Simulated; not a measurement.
# Calculated records

### 1T-PtSe2, 1 layer, Te on Se sites (48 atoms): cheaper and dearer calculations compared

The cell holds 48 atoms: 16 Pt, 25 Se and 7 Te. Cell: a = 14.920 Å, b = 14.920 Å, c = 14.600 Å, α = 90.0°, β = 90.0°, γ = 120.0°. It derives from PtSe2 (1T-PtSe2) and Te2Pt. 1 layer of 1T-PtSe2 (a = 3.73 A), 4 x 4 cells; 12 A of vacuum; 7 of 32 Se replaced by Te at random; not relaxed, displaced by a Gaussian of 0.02 A. Vacuum lies along c.

| Property | Result |
| --- | --- |
| method | Kohn-Sham DFT, PBE, PAW (set soft_2, large core), plane waves (and 2 further levels or steps) |
| program | unnamed code |
| settings of one run | cutoff 420 eV, 1×1×1 k-mesh, Gaussian occupations, smearing width 0.025 eV, threads 4, repeats 1×1×1 |
| cost | 6 runs, 3.2 min in all on 4 threads of Arm Neoverse V1, shared host (the runs of this entry) |
| notes | One k-point samples the zone, so gaps and level spacings can miss the band edges. The program’s warnings: datasets by core and xc potential rough in thin density. The geometry was built by rule, was displaced at random and isn’t relaxed at this level: its force components are 0.83 eV/Å r.m.s. Spin–orbit coupling is left out, which matters for the levels of the heavy elements. |
| free energy per atom | -6238.5950 eV/atom |
| r.m.s. force component | 0.8278 eV/Å |
| spacing of highest filled and lowest empty level | 0.9922 eV |
| potential in mid-vacuum, over the Fermi level | 4.75 eV |
| wall time of the 6 DFT runs | 3.2 min |

No finished run tests a higher cutoff or a denser k-mesh on its own, so convergence there is open. Of the numerical variants, cutoff 300 eV (2.5 %), basis.ecutwfc = "18.4 Ry" and scf.occupations.method = "methfessel_paxton" (5.2 %) and cutoff 250 eV (5.5 %) lie over 1 %. Among the changes of functional, dispersion, potentials or spin set against this reference, functional PBEsol moves the forces most, by 228 meV/Å r.m.s. (28 %).

[Hosts, paths, dates, database ids (printed as entryN), source tags and the programs' standing remarks are cut or masked in the printed files.]
